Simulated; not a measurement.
Entries from a set of simulations; values are calculated unless marked as measured.

```cif
data_h8c24o3
_symmetry_space_group_name_H-M 'P 1'
_symmetry_Int_Tables_number 1
_cell_length_a 5.0445
_cell_length_b 5.0445
_cell_length_c 21.5137
_cell_angle_alpha 90.000
_cell_angle_beta 90.000
_cell_angle_gamma 60.000
_cell_volume 474.11
loop_
_atom_site_label
_atom_site_type_symbol
_atom_site_fract_x
_atom_site_fract_y
_atom_site_fract_z
_atom_site_occupancy
H1 H 0.09782 0.10159 0.67443 1
H2 H 0.64346 0.04167 0.67398 1
H3 H 0.04459 0.64079 0.67409 1
O4 O 0.99218 0.99177 0.65940 1
O5 O 0.48963 0.99229 0.65871 1
O6 O 0.99234 0.48922 0.65871 1
H7 H 0.50273 0.50273 0.64241 1
C8 C 0.99943 0.99926 0.59221 1
C9 C 0.49883 0.99946 0.59280 1
C10 C 0.99958 0.49865 0.59277 1
C11 C 0.49957 0.49951 0.59154 1
C12 C 0.83221 0.33347 0.56871 1
C13 C 0.33336 0.33328 0.56860 1
C14 C 0.83268 0.83258 0.56895 1
C15 C 0.33362 0.83213 0.56870 1
C16 C 0.83408 0.33279 0.49670 1
C17 C 0.33306 0.33302 0.49669 1
C18 C 0.83333 0.83324 0.49679 1
C19 C 0.33286 0.83404 0.49670 1
C20 C 0.16673 0.16669 0.47263 1
C21 C 0.66663 0.16664 0.47279 1
C22 C 0.16672 0.66659 0.47278 1
C23 C 0.66664 0.66660 0.47284 1
C24 C 0.16667 0.16667 0.40090 1
C25 C 0.66667 0.16667 0.40090 1
C26 C 0.16667 0.66667 0.40090 1
C27 C 0.66667 0.66667 0.40090 1
C28 C 0.00000 0.00000 0.37697 1
C29 C 0.50000 0.00000 0.37697 1
C30 C 0.00000 0.50000 0.37697 1
C31 C 0.50000 0.50000 0.37697 1
H32 H 0.00000 0.00000 0.32537 1
H33 H 0.50000 0.00000 0.32537 1
H34 H 0.00000 0.50000 0.32537 1
H35 H 0.50000 0.50000 0.32537 1
_calc_subject 'C(111) with OH on 75 % of the top atoms and H on the rest: bands and core levels'
_calc_method 'DFT, PBE, plane-wave PAW, default files, scalar-relativistic'
_calc_program 'unnamed code'
_calc_settings_of_one_run 'cutoff 420 eV, 6×6×1 k-mesh, Fermi-Dirac occupations, smearing width 0.02 eV, photon energies (21.2, 60, 150, 1486.7, 5414.7) eV, gaussian fwhm 0.2 eV, lorentzian fwhm at zero 0.2 eV, lorentzian slope 0.05 eV per eV, sample temperature 77 K, light linear, analyser angle 30 deg from the beam (unpolarised) or the polarisation (linear), emission gaussian fwhm 0.5 eV, emission angle 45 deg from the normal, DOS method Gaussian, spectral half width 0.05 eV, supercell matrix ([2, 0, 0], [0, 2, 0], [0, 0, 1]), paw, dipole on, PAW set soft 2'
_calc_cost '3 runs, 11 min in all on 4 threads of Arm Neoverse V1, shared host (the runs of this entry)'
_calc_notes 'The program’s warnings: xc potential rough in thin density. Only the strongest levels a point were stored, too few to count surface states. The affinity uses the Kohn–Sham gap, which is too small, so the true affinity is lower and the true ionisation potential usually higher.'
_calc_ionisation_potential '4.57 eV (upper face; lower face 3.16 eV)'
_calc_electron_affinity_kohn_sham '2.20 eV (slab's lowest empty level against the upper vacuum)'
_calc_c_core_shifts_among_the_listed_atoms_from_the_last_listed_one '-0.22 to +0.90 eV'
```

[Logs are printed without paths, hosts, clocks, repeated set-up lines and the standing remarks that a program may print on its own settings, such as how far it seeks lower states.]

[Hosts, paths, dates, database ids (printed as entryN), source tags and the programs' standing remarks are cut or masked in the printed files.]

[Maps of the electrostatic potential energy from the program leave out the sawtooth potential of an applied field or a dipole correction, so their vacuum need not be flat; work functions include it.]
